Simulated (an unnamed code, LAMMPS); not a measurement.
# Liquid ethylene carbonate at 313 K (110 atoms): a short ab initio trajectory, part 2 of 3

Aim: follow liquid ethylene carbonate at 313 K (110 atoms) for a short time with forces from DFT, then look at structure and electrons in the last frame.

unnamed code; Kohn-Sham DFT, PBEsol, PAW (set soft_2), plane waves.

The cell: 33 O, 33 C and 44 H. The network of contacts between molecules at the start is that of the classical potential that made the cell. The functional has no dispersion term. The density was typed from a rule of thumb and may lie off the real one at this temperature. The Brillouin zone is sampled at Γ only, in a cell whose shortest periodic width is 11 Å.

So far. Step 3 (Single point at the start): The r.m.s. force component of 1.1 eV/Å sets the starting point.

## Step 4: Dynamics at 313 K

A Langevin thermostat couples each atom to a heat bath, at the price of damped dynamics. The time step is 0.5 fs, short enough for the stretching of bonds to hydrogen.

Contents of input.yaml:

```yaml
crystal:
  lattice:
    - [10.67847, 0.0, 0.0]
    - [0.0, 10.67847, 0.0]
    - [0.0, 0.0, 10.67847]
  atoms:
    [... the 110 atom lines of step 3 ...]
kpoints:
  mp_grid: { grid: [1, 1, 1] }
hamiltonian:
  xc: pbesol
scf:
  occupations: { method: fixed }
output:
  forces: true
md:
  timestep: 0.5
  n_steps: 460
  ensemble: nvt_langevin
  temperature: 313
  initial_velocities: maxwell_boltzmann
  seed: 7203
```

Run with:

```
$ dft run input.yaml --threads 4 --pin off --max-ram 8192MiB --backend cpu --events-out ev --progress --plain --runs-dir out
```

Numbers of over 12 decimals in the logs are rounded to 6 here.

The log of the run:

```text
Warning: md: disabling space-group detection — thermal motion breaks the input geometry's symmetry, so no spatial operation reduces the k-mesh or symmetrises the density; time reversal is kept, so that k and −k are solved as one point where they differ and the mesh holds both, and exact exchange and, on two spinor components, a DFT+U term hold to it where the run has them: [...]
[...]
Crystal: 110 atoms, lattice volume = 1217.663 Å³
Basis set: ecut = 420 eV, 23847 PW (Γ), exchange–correlation on 144×144×144 points (8 copies of the dense FFT grid, shifted against one another)
Bands: 297, of which v1, the nominal top of the filled ones, is band 187 counted from 1 (186 counted from 0)
Symmetry: 1 space group operations
k-points: 1
[...]
SCF iter   1: F=—  HF=-27315.946774 eV  |F-HF|=—  |Δ(HF+E_count)|=         —  Δρ=7.78e-3  dr2=5.60e-1  ethr=1.77e-3  ⟨swp⟩=5.0  Hψ=943  notcnv=0  defer=106
[...]
SCF iter  11: F=-27315.842409 eV  HF=-27315.842409 eV  |F-HF|=1.53e-8  |Δ(HF+E_count)|=   3.59e-8  Δρ=9.31e-7  dr2=1.00e-8  ethr=2.67e-11  ⟨swp⟩=4.0  Hψ=760  notcnv=0
SCF 1 converged in 11 iterations: F = -27315.842409 eV  dr2 = 1.00e-8
[...]
md step     0: t =     0.00 fs  T =   310.2 K  F+E_penalty+E_count = -27315.84240917 eV  E_kin = 4.409963 eV  (11 SCF iters)
[... from here on, the SCF cycles and remarks between the steps are left out ...]
md step     1: t =     0.50 fs  T =   316.2 K  F+E_penalty+E_count = -27315.99668787 eV  E_kin = 4.495725 eV  (9 SCF iters)
md step     2: t =     1.00 fs  T =   326.5 K  F+E_penalty+E_count = -27316.17463510 eV  E_kin = 4.642676 eV  (9 SCF iters)
md step     3: t =     1.50 fs  T =   340.0 K  F+E_penalty+E_count = -27316.33230164 eV  E_kin = 4.834168 eV  (9 SCF iters)
md step     4: t =     2.00 fs  T =   344.2 K  F+E_penalty+E_count = -27316.43635534 eV  E_kin = 4.894412 eV  (9 SCF iters)
md step     5: t =     2.50 fs  T =   344.1 K  F+E_penalty+E_count = -27316.48256918 eV  E_kin = 4.892921 eV  (5 SCF iters)
md step     6: t =     3.00 fs  T =   341.2 K  F+E_penalty+E_count = -27316.49797917 eV  E_kin = 4.851618 eV  (5 SCF iters)
md step     7: t =     3.50 fs  T =   339.4 K  F+E_penalty+E_count = -27316.51986593 eV  E_kin = 4.826105 eV  (5 SCF iters)
md step     8: t =     4.00 fs  T =   342.8 K  F+E_penalty+E_count = -27316.56199200 eV  E_kin = 4.873920 eV  (5 SCF iters)
md step     9: t =     4.50 fs  T =   347.1 K  F+E_penalty+E_count = -27316.62037191 eV  E_kin = 4.935275 eV  (5 SCF iters)
md step    10: t =     5.00 fs  T =   354.0 K  F+E_penalty+E_count = -27316.68613211 eV  E_kin = 5.033225 eV  (8 SCF iters)
md step    11: t =     5.50 fs  T =   357.3 K  F+E_penalty+E_count = -27316.73659817 eV  E_kin = 5.079669 eV  (5 SCF iters)
md step    12: t =     6.00 fs  T =   354.5 K  F+E_penalty+E_count = -27316.76208620 eV  E_kin = 5.040418 eV  (5 SCF iters)
md step    13: t =     6.50 fs  T =   351.4 K  F+E_penalty+E_count = -27316.76840792 eV  E_kin = 4.996198 eV  (5 SCF iters)
md step    14: t =     7.00 fs  T =   357.1 K  F+E_penalty+E_count = -27316.76491754 eV  E_kin = 5.077814 eV  (5 SCF iters)
md step    15: t =     7.50 fs  T =   351.8 K  F+E_penalty+E_count = -27316.76401580 eV  E_kin = 5.002516 eV  (5 SCF iters)
md step    16: t =     8.00 fs  T =   353.9 K  F+E_penalty+E_count = -27316.77000372 eV  E_kin = 5.032668 eV  (5 SCF iters)
md step    17: t =     8.50 fs  T =   356.0 K  F+E_penalty+E_count = -27316.78421822 eV  E_kin = 5.062163 eV  (5 SCF iters)
md step    18: t =     9.00 fs  T =   355.2 K  F+E_penalty+E_count = -27316.81034152 eV  E_kin = 5.051119 eV  (5 SCF iters)
md step    19: t =     9.50 fs  T =   354.6 K  F+E_penalty+E_count = -27316.83635189 eV  E_kin = 5.042506 eV  (5 SCF iters)
md step    20: t =    10.00 fs  T =   352.6 K  F+E_penalty+E_count = -27316.86063279 eV  E_kin = 5.013615 eV  (8 SCF iters)
md step    21: t =    10.50 fs  T =   349.4 K  F+E_penalty+E_count = -27316.89401880 eV  E_kin = 4.968192 eV  (6 SCF iters)
md step    22: t =    11.00 fs  T =   350.0 K  F+E_penalty+E_count = -27316.93948274 eV  E_kin = 4.976632 eV  (5 SCF iters)
md step    23: t =    11.50 fs  T =   359.1 K  F+E_penalty+E_count = -27316.98940785 eV  E_kin = 5.105658 eV  (5 SCF iters)
[...]
md step   453: t =   226.50 fs  T =   353.4 K  F+E_penalty+E_count = -27317.54901002 eV  E_kin = 5.025197 eV  (6 SCF iters)
md step   454: t =   227.00 fs  T =   349.9 K  F+E_penalty+E_count = -27317.49479962 eV  E_kin = 4.975440 eV  (5 SCF iters)
md step   455: t =   227.50 fs  T =   339.2 K  F+E_penalty+E_count = -27317.37503774 eV  E_kin = 4.823548 eV  (5 SCF iters)
md step   456: t =   228.00 fs  T =   326.3 K  F+E_penalty+E_count = -27317.22310269 eV  E_kin = 4.639291 eV  (5 SCF iters)
md step   457: t =   228.50 fs  T =   313.9 K  F+E_penalty+E_count = -27317.08535896 eV  E_kin = 4.463100 eV  (5 SCF iters)
md step   458: t =   229.00 fs  T =   301.2 K  F+E_penalty+E_count = -27317.00717607 eV  E_kin = 4.282714 eV  (5 SCF iters)
md step   459: t =   229.50 fs  T =   300.6 K  F+E_penalty+E_count = -27317.00702568 eV  E_kin = 4.273569 eV  (6 SCF iters)
md step   460: t =   230.00 fs  T =   302.6 K  F+E_penalty+E_count = -27317.08128695 eV  E_kin = 4.302074 eV  (8 SCF iters)
SCF converged after 8 iterations
Free energy (F): -27317.081287 eV
[...]
Internal energy: -27317.081287 eV  (E = F + TS)
E sigma→0 (E₀):  -27317.081287 eV
Fermi energy:    -0.846393 eV
[...]
--- Forces (eV/Å), atoms counted from 1 ---
  atom   1  O     -1.45604983    -0.71880839    -0.94460534
  atom   2  C      2.16363979     0.78486581     0.41716512
  atom   3  O     -1.19074287    -1.01497733    -1.53657880
  atom   4  C      0.17824045     2.79678030    -0.36841288
  atom   5  C      0.93214405    -0.25296689    -0.13887951
  atom   6  O     -0.75128633     0.26550347     0.75699849
  atom   7  H      1.39264387    -1.53762237     0.26780978
  atom   8  H      0.12682033    -0.54613965     1.38483532
  atom   9  H     -1.02935250     0.10288913    -0.07890154
  atom  10  H     -0.52969640     0.17113585     0.49629892
  atom  11  O     -0.99797749    -0.84398258    -1.55608395
  atom  12  C      2.01916143     1.47128749     2.70437683
  atom  13  O     -0.75451879     0.47266576     0.36572163
  atom  14  C      0.31845300     0.51573120    -0.72210939
[...]
atom 109  H      0.83911164    -0.01209748     0.59594801
  atom 110  H      1.48287978     1.57360096    -1.10568031
  max |Σ_I F_I| component: 1.14e-4 eV/Å
--- MD trajectory: 460 steps, t = 0.0 → 230.0 fs ---
  final state: T = 302.6 K   F+E_penalty+E_count = -27317.08128695 eV   E_kin = 4.302074 eV
```

Run time: 29 min. Hardware: 4 threads of Intel Xeon Platinum 8259CL at 2.50GHz (Skylake/Cascade Lake), shared host; peak memory 1.3 GiB; 1.8 h of CPU time.

The program notes that it switched symmetry off.

Rows from the run:

| time (fs) | T (K) | potential (meV/atom) |
| --- | --- | --- |
| 0.0 | 310 | 0.0 |
| 15.5 | 328 | -6.8 |
| 30.5 | 333 | -10.4 |
| 46.0 | 306 | -4.9 |
| 61.5 | 368 | -12.9 |
| 76.5 | 402 | -16.9 |
| 92.0 | 358 | -14.0 |
| 107.5 | 349 | -9.0 |
| 122.5 | 365 | -11.2 |
| 138.0 | 374 | -13.3 |
| 153.5 | 349 | -9.0 |
| 168.5 | 343 | -9.7 |
| 184.0 | 326 | -5.9 |
| 199.5 | 398 | -19.0 |
| 214.5 | 336 | -15.9 |
| 230.0 | 303 | -11.3 |

Mean square displacement from the first frame to the last: O 0.31 Å², C 0.29 Å², H 0.67 Å².

The mean square displacement by time lag:

| time lag (fs) | C (Å²) | H (Å²) | O (Å²) |
| --- | --- | --- | --- |
| 0.5 | 1.9e-5 | 2.1e-4 | 1.4e-5 |
| 5.0 | 0.00173 | 0.0153 | 0.00129 |
| 10.0 | 0.00551 | 0.0350 | 0.00455 |
| 14.5 | 0.00912 | 0.0517 | 0.00830 |
| 24.0 | 0.0153 | 0.0601 | 0.0168 |
| 29.0 | 0.0187 | 0.0762 | 0.0218 |
| 33.5 | 0.0224 | 0.0936 | 0.0269 |
| 38.5 | 0.0278 | 0.120 | 0.0336 |
| 43.0 | 0.0335 | 0.135 | 0.0404 |
| 48.0 | 0.0404 | 0.156 | 0.0485 |
| 52.5 | 0.0468 | 0.175 | 0.0561 |
| 62.5 | 0.0626 | 0.223 | 0.0741 |
| 67.0 | 0.0699 | 0.240 | 0.0828 |
| 72.0 | 0.0780 | 0.264 | 0.0928 |
| 76.5 | 0.0853 | 0.282 | 0.102 |
| 81.5 | 0.0933 | 0.303 | 0.112 |
| 86.0 | 0.100 | 0.316 | 0.121 |
| 91.0 | 0.108 | 0.330 | 0.131 |
| 100.5 | 0.124 | 0.359 | 0.151 |
| 105.0 | 0.133 | 0.373 | 0.160 |
| 110.0 | 0.142 | 0.382 | 0.171 |
| 115.0 | 0.150 | 0.392 | 0.180 |

The drift taken off is the plain mean over atoms, not the centre of mass, so with hydrogen in the cell the heavy atoms' values at short lags are too large.

Over the second half of 230 fs the temperature averages 338 K with swings of 24 K r.m.s. From first frame to last H has the largest mean square displacement, 0.67 Å² at the end; the farthest move is 1.71 Å. The run spans 0.23 ps, too short for its means to be equilibrium values.

## Step 5: Structure statistics late in the run

The g(r) is a mean over the second half.

Density 1.32 g/cm³, 11.07 Å³ an atom.

Mean of 14 frames. Pair distribution functions g(r), in bins of 0.2 Å:

| r (Å) | total | H-H | H-C | H-O | C-C | C-O | O-O |
| --- | --- | --- | --- | --- | --- | --- | --- |
| 1.00 | 1.42 | 0.00 | 5.93 | 0.00 | 0.00 | 0.00 | 0.00 |
| 1.20 | 2.14 | 0.00 | 6.18 | 0.00 | 0.00 | 3.66 | 0.00 |
| 1.40 | 1.80 | 0.00 | 0.00 | 0.00 | 1.24 | 9.37 | 0.00 |
| 1.60 | 0.36 | 0.20 | 0.00 | 0.00 | 3.00 | 0.34 | 0.00 |
| 1.80 | 0.50 | 3.09 | 0.00 | 0.02 | 0.00 | 0.00 | 0.00 |
| 2.00 | 0.71 | 0.51 | 0.20 | 2.42 | 0.00 | 0.00 | 0.00 |
| 2.20 | 1.96 | 0.50 | 2.63 | 1.59 | 2.99 | 0.74 | 5.13 |
| 2.40 | 0.80 | 1.46 | 0.32 | 0.68 | 0.81 | 1.09 | 0.66 |
| 2.60 | 0.43 | 1.05 | 0.38 | 0.66 | 0.00 | 0.01 | 0.07 |
| 2.80 | 0.73 | 0.96 | 0.81 | 1.35 | 0.00 | 0.22 | 0.18 |
| 3.00 | 0.88 | 1.05 | 1.11 | 1.21 | 0.01 | 0.57 | 0.59 |
| 3.20 | 0.97 | 0.70 | 1.29 | 1.46 | 0.18 | 0.73 | 0.52 |
| 3.40 | 0.93 | 0.51 | 0.86 | 0.93 | 0.44 | 1.67 | 0.82 |
| 3.60 | 0.78 | 0.67 | 0.86 | 0.85 | 0.71 | 0.81 | 0.60 |
| 3.80 | 0.89 | 0.91 | 0.78 | 1.08 | 1.01 | 0.87 | 0.55 |
| 4.00 | 0.97 | 0.84 | 0.96 | 1.12 | 1.08 | 0.84 | 0.95 |
| 4.20 | 1.03 | 0.87 | 0.95 | 1.32 | 0.96 | 0.84 | 1.25 |
| 4.40 | 0.99 | 0.93 | 0.92 | 1.02 | 1.15 | 0.98 | 1.12 |
| 4.60 | 1.02 | 1.01 | 1.02 | 0.94 | 1.23 | 1.09 | 0.96 |
| 4.80 | 1.07 | 0.99 | 1.10 | 0.96 | 1.23 | 1.11 | 1.18 |
| 5.00 | 1.04 | 1.08 | 0.99 | 0.88 | 1.25 | 1.20 | 1.00 |
| 5.20 | 1.09 | 1.06 | 0.99 | 1.00 | 1.17 | 1.30 | 1.16 |

(Continued in part 3 of 3.)

[Logs are printed without paths, hosts, clocks, repeated set-up lines and the standing remarks that a program may print on its own settings, such as how far it seeks lower states.]

[Hosts, paths, dates, database ids (printed as entryN), source tags and the programs' standing remarks are cut or masked in the printed files.]
